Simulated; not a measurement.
# Ir(111) with 4 layers of random Ir-Os, 2x2: scattering by chemical disorder

Wanted: resistance against the alloy's length, first Ir(111) with 4 layers of random Ir-Os, 2x2.

Main program and level: unnamed code; plane-wave DFT, PBE, PAW files; ballistic transport by layer matching (Landauer), zero bias; PAW set soft_1.

This is a report of a sequence of runs, with most program output left out.

### 1. Starting point

The cell holds 40 atoms: 36 Ir and 4 Os. Cell: a = 5.430 Å, b = 5.430 Å, c = 22.222 Å, α = 93.5°, β = 86.5°, γ = 120.0°. It derives from Ir. Regions: lead, 24 atoms (24 Ir); scattering region, 16 atoms (4 Os and 12 Ir). The structure is stacked along c, and the current runs across the ab planes.

### 2. With 4 alloy layers

In 4 layers a share of 0.25 of the sites is given to Os at random. The layers about the cell's end stay perfect and serve as the lead. Disorder leaves little or no symmetry, which makes such runs dear. Energies from -0.05 to 0.05 eV in steps of 0.05 eV are too few for the program's thermal sum, so it prints no conductance; for a metal the transmission near the Fermi level serves, at a fraction of the cost.

The input, input.yaml:

```yaml
crystal:
  lattice:
    - [5.4297315514, 0.0, 0.0]
    - [-2.7148657757, 4.7022854592, 0.0]
    - [1.3574328878, -0.7837142432, 22.1667862353]
  atoms:
    - { symbol: Ir, position: [0.9916666667, 0.0083333333, 0.05] }
    - { symbol: Ir, position: [0.9916666667, 0.5083333333, 0.05] }
    - { symbol: Ir, position: [0.4916666667, 0.0083333333, 0.05] }
    - { symbol: Ir, position: [0.4916666667, 0.5083333333, 0.05] }
    - { symbol: Ir, position: [0.1416666667, 0.3583333333, 0.15] }
    - { symbol: Ir, position: [0.1416666667, 0.8583333333, 0.15] }
    - { symbol: Ir, position: [0.6416666667, 0.3583333333, 0.15] }
    - { symbol: Ir, position: [0.6416666667, 0.8583333333, 0.15] }
[... 28 atom lines left out ...]
    - { symbol: Ir, position: [0.8416666667, 0.1583333333, 0.95] }
    - { symbol: Ir, position: [0.8416666667, 0.6583333333, 0.95] }
    - { symbol: Ir, position: [0.3416666667, 0.1583333333, 0.95] }
    - { symbol: Ir, position: [0.3416666667, 0.6583333333, 0.95] }
kpoints:
  mp_grid: { grid: [5, 5, 1] }
hamiltonian:
  xc: pbe
  pseudopotentials: { kind: paw, paw: { folder: soft_1 } }
scf:
  occupations: { method: fermi_dirac, width: 0.1 }
output:
  transmission:
    leads: [[0, 4]]
    kmesh: [10, 10]
    e_range: [-0.05, 0.05]
    de: 0.05
  write_potential: true
  write_density: true
  volumetric_format: npy
```

Run with:

```bash
dft run input.yaml --threads 4 --pin off --max-ram 15360MiB --backend cpu --events-out ev --progress --plain --runs-dir out
```

The job ended after 2.5 min (4 threads of Intel Xeon Platinum 8488C (Sapphire Rapids), shared host; peak memory 4.7 GiB; 9.5 min of CPU time).

This step gave:

| Property | Result |
| --- | --- |
| free energy | -475269.9019 eV |
| energy at zero smearing | -475269.3454 eV |
| Fermi energy | 25.81 eV |
| cell area | 25.53 Å² |
| transmission per spin nearest the Fermi level | 4.445 |
| open channels per spin nearest the Fermi level | 5.78 |
| step of the lead's potential | 27 meV |

Per spin. The transmission, zone mean by energy, zero at the Fermi level:

```
energy (eV)  transmission, zone mean
    -0.0500                     4.39
     0.0000                     4.45
     0.0500                     4.55
```

Per spin. The open channels, zone mean, lead by energy, zero at the Fermi level:

```
energy (eV)  open channels, zone mean, lead
    -0.0500                             5.9
     0.0000                            5.78
     0.0500                            6.14
```

Transmission over k1 and k2. At 0.0000 eV from the Fermi level.

Ten even steps from '0' (2.69) to '9' (7.11):
```
5532355304
2334313300
2243334133
5333993435
4513999315
5534399333
2331433342
2003313433
5403553235
4522545225
```
Columns: k1 (b1) from -0.5 to 0.4; rows upwards: k2 (b2) from -0.5 to 0.4.

Open channels over k1 and k2. At 0.0000 eV from the Fermi level.

Ten even steps from '_' (4.00) to '@' (8.00):
```
++++::__::++++++++++
::::++####++::::++++
::__##::::::##__::++
++::##::@@@@::##::++
++++++::@@@@@@::++++
++++::##::@@@@::##::
::++::__##::::::##__
::++++::::++####++::
++++++++++++::__::++
++++::::++++++::::++
```
Columns: k1 (b1) from -0.5 to 0.4; rows upwards: k2 (b2) from -0.5 to 0.4.

Over the solved energies the transmission per spin lies between 4.39 and 4.55, out of 5.94 channels of the lead on average (up to 6.14). The log calls the step of a lead's potential too much.

### 3. With 8 alloy layers

In 8 layers a share of 0.25 of the sites is given to Os at random. A fresh draw is used; the growth of the resistance with length is what counts.

System of this step: Ir(111) with 8 layers of random Ir-Os, 2x2. The cell holds 56 atoms: 48 Ir and 8 Os. Its edges and angles: a = 5.430 Å, b = 5.430 Å, c = 31.073 Å, α = 87.5°, β = 92.5°, γ = 120.0°. It derives from Ir. Regions: lead, 24 atoms (24 Ir); scattering region, 32 atoms (24 Ir and 8 Os). The structure is stacked along c, and the current runs across the ab planes.

The input, input.yaml:

```yaml
crystal:
  lattice:
    - [5.4297315514, 0.0, 0.0]
    - [-2.7148657757, 4.7022854592, 0.0]
    - [-1.3574328878, 0.7837142432, 31.0335007294]
  atoms:
    - { symbol: Ir, position: [0.005952381, 0.994047619, 0.0357142857] }
    - { symbol: Ir, position: [0.005952381, 0.494047619, 0.0357142857] }
    - { symbol: Ir, position: [0.505952381, 0.994047619, 0.0357142857] }
    - { symbol: Ir, position: [0.505952381, 0.494047619, 0.0357142857] }
    - { symbol: Ir, position: [0.1845238095, 0.3154761905, 0.1071428571] }
    - { symbol: Ir, position: [0.1845238095, 0.8154761905, 0.1071428571] }
    - { symbol: Ir, position: [0.6845238095, 0.3154761905, 0.1071428571] }
    - { symbol: Ir, position: [0.6845238095, 0.8154761905, 0.1071428571] }
[... 44 atom lines left out ...]
    - { symbol: Ir, position: [0.3273809524, 0.1726190476, 0.9642857143] }
    - { symbol: Ir, position: [0.3273809524, 0.6726190476, 0.9642857143] }
    - { symbol: Ir, position: [0.8273809524, 0.1726190476, 0.9642857143] }
    - { symbol: Ir, position: [0.8273809524, 0.6726190476, 0.9642857143] }
kpoints:
  mp_grid: { grid: [5, 5, 1] }
hamiltonian:
  xc: pbe
  pseudopotentials: { kind: paw, paw: { folder: soft_1 } }
scf:
  occupations: { method: fermi_dirac, width: 0.1 }
output:
  transmission:
    leads: [[0, 4]]
    kmesh: [10, 10]
    e_range: [-0.05, 0.05]
    de: 0.05
  write_potential: true
  write_density: true
  volumetric_format: npy
```

Wall time 6.8 min (4 threads); peak memory 8.8 GiB; 26 min of CPU time.

This step gave:

```yaml
free_energy: -664055.6007 eV
energy_at_zero_smearing: -664054.8458 eV
fermi_energy: 25.80 eV
transmission_per_spin_nearest_the_fermi_level: 3.825
open_channels_per_spin_nearest_the_fermi_level: 5.9
step_of_the_lead_s_potential: 7 meV
```

Per spin. The transmission, zone mean by energy, zero at the Fermi level:

```
energy (eV)  transmission, zone mean
    -0.0500                     3.78
     0.0000                     3.83
     0.0500                     3.90
```

Over the solved energies the transmission per spin lies between 3.78 and 3.90, out of 6.02 channels of the lead on average (up to 6.26).

### 4. With 12 alloy layers

In 12 layers a share of 0.25 of the sites is given to Os at random. A fresh draw is used; the growth of the resistance with length is what counts.

System of this step: Ir(111) with 12 layers of random Ir-Os, 2x2. The cell holds 72 atoms: 60 Ir and 12 Os. Its edges and angles: a = 5.430 Å, b = 5.430 Å, c = 39.900 Å, α = 90.0°, β = 90.0°, γ = 120.0°. It derives from Ir. Regions: lead, 24 atoms (24 Ir); scattering region, 48 atoms (36 Ir and 12 Os). The structure is stacked along c, and the current runs across the ab planes.

The input, input.yaml:

```yaml
crystal:
  lattice:
    - [5.4297315514, 0.0, 0.0]
    - [-2.7148657757, 4.7022854592, 0.0]
    - [0.0, 0.0, 39.9002152235]
  atoms:
    - { symbol: Ir, position: [0.0, 0.0, 0.0277777778] }
    - { symbol: Ir, position: [0.0, 0.5, 0.0277777778] }
    - { symbol: Ir, position: [0.5, 0.0, 0.0277777778] }
    - { symbol: Ir, position: [0.5, 0.5, 0.0277777778] }
    - { symbol: Ir, position: [0.1666666667, 0.3333333333, 0.0833333333] }
    - { symbol: Ir, position: [0.1666666667, 0.8333333333, 0.0833333333] }
    - { symbol: Ir, position: [0.6666666667, 0.3333333333, 0.0833333333] }
    - { symbol: Ir, position: [0.6666666667, 0.8333333333, 0.0833333333] }
[... 60 atom lines left out ...]
    - { symbol: Ir, position: [0.3333333333, 0.1666666667, 0.9722222222] }
    - { symbol: Ir, position: [0.3333333333, 0.6666666667, 0.9722222222] }
    - { symbol: Ir, position: [0.8333333333, 0.1666666667, 0.9722222222] }
    - { symbol: Ir, position: [0.8333333333, 0.6666666667, 0.9722222222] }
kpoints:
  mp_grid: { grid: [5, 5, 1] }
hamiltonian:
  xc: pbe
  pseudopotentials: { kind: paw, paw: { folder: soft_1 } }
scf:
  occupations: { method: fermi_dirac, width: 0.1 }
output:
  transmission:
    leads: [[0, 4]]
    kmesh: [10, 10]
    e_range: [-0.05, 0.05]
    de: 0.05
  write_potential: true
  write_density: true
  volumetric_format: npy
```

Elapsed: 11 min, on 4 threads; peak memory 7.7 GiB; 41 min of CPU time.

This step gave:

```
free energy                                   : -852841.1981 eV
energy at zero smearing                       : -852840.2623 eV
Fermi energy                                  : 25.79 eV
transmission per spin nearest the Fermi level : 3.512
step of the lead's potential                  : 4 meV
```

Per spin. Table of transmission, zone mean by energy, zero at the Fermi level:

```
energy (eV)  transmission, zone mean
    -0.0500                     3.51
     0.0000                     3.51
     0.0500                     3.57
```

Over the solved energies the transmission per spin lies between 3.51 and 3.57, out of 6.02 channels of the lead on average (up to 6.26).

### 5. Resistance against length

This step: plane-wave DFT, PBE, PAW files; ballistic transport by layer matching (Landauer), zero bias; residual resistivity from the slope of the area resistance, atoms on the host's lattice; PAW set soft_1.

Numbers from this step:

* resistivity: 11.38 µΩ cm
* intercept: 0.09179 fΩ m²
* scatter about the fit: 0.01255 fΩ m²

Resistance, by row:

```
run  length (Å)      T  channels N  RA (fΩ m²)
 n4       8.867  4.461        5.94      0.1838
 n8       17.73  3.837        6.02      0.3114
n12        26.6  3.532        6.02      0.3857
```

The area resistance by length of the alloy:

```
length of the alloy (Å)  area resistance (fΩ m²)
                   8.87                    0.184
                  17.73                    0.311
                  26.60                    0.386
```

The area resistance goes from 0.18 to 0.39 fΩ m² between 8.9 and 26.6 Å, a slope of 11 µΩ cm.

By hand from the end points: (0.3857 − 0.1838) fΩ m² / (26.60 − 8.87) Å = 11 µΩ cm, since 1 fΩ m² per Å is 1000 µΩ cm.

### 6. What came out

- resistivity from the slope: 11.4 µΩ cm
- area resistance over 8.87 Å: 0.184 fΩ m²
- area resistance over 17.7 Å: 0.311 fΩ m²
- area resistance over 26.6 Å: 0.386 fΩ m²

What this shows: The slope gives 11 µΩ cm. The points scatter by 0.013 fΩ m² about the line, with one random draw a length in a 2x2 cell, so the slope is a rough value. The lead's own channel count moves between the runs (5.94, 6.02 and 6.02), which shifts RA and the slope too. Read with a model of isotropic scattering on a spherical Fermi surface and the lead's 1.8×10¹⁵ S/m², this slope means a mean free path near 39 Å; over these lengths the model's slope is 1.06 times its bulk resistivity, which would be 11 µΩ cm. The atoms sit on the host's lattice, so scattering by size misfit is left out. Spin-orbit coupling is left out, which matters for Ir and Os. A lead's potential steps by up to 27 meV from period to period, which the log calls too much, so longer leads could move the result.

[Logs are printed without paths, hosts, clocks, repeated set-up lines and the standing remarks that a program may print on its own settings, such as how far it seeks lower states.]

[Hosts, paths, dates, database ids (printed as entryN), source tags and the programs' standing remarks are cut or masked in the printed files.]
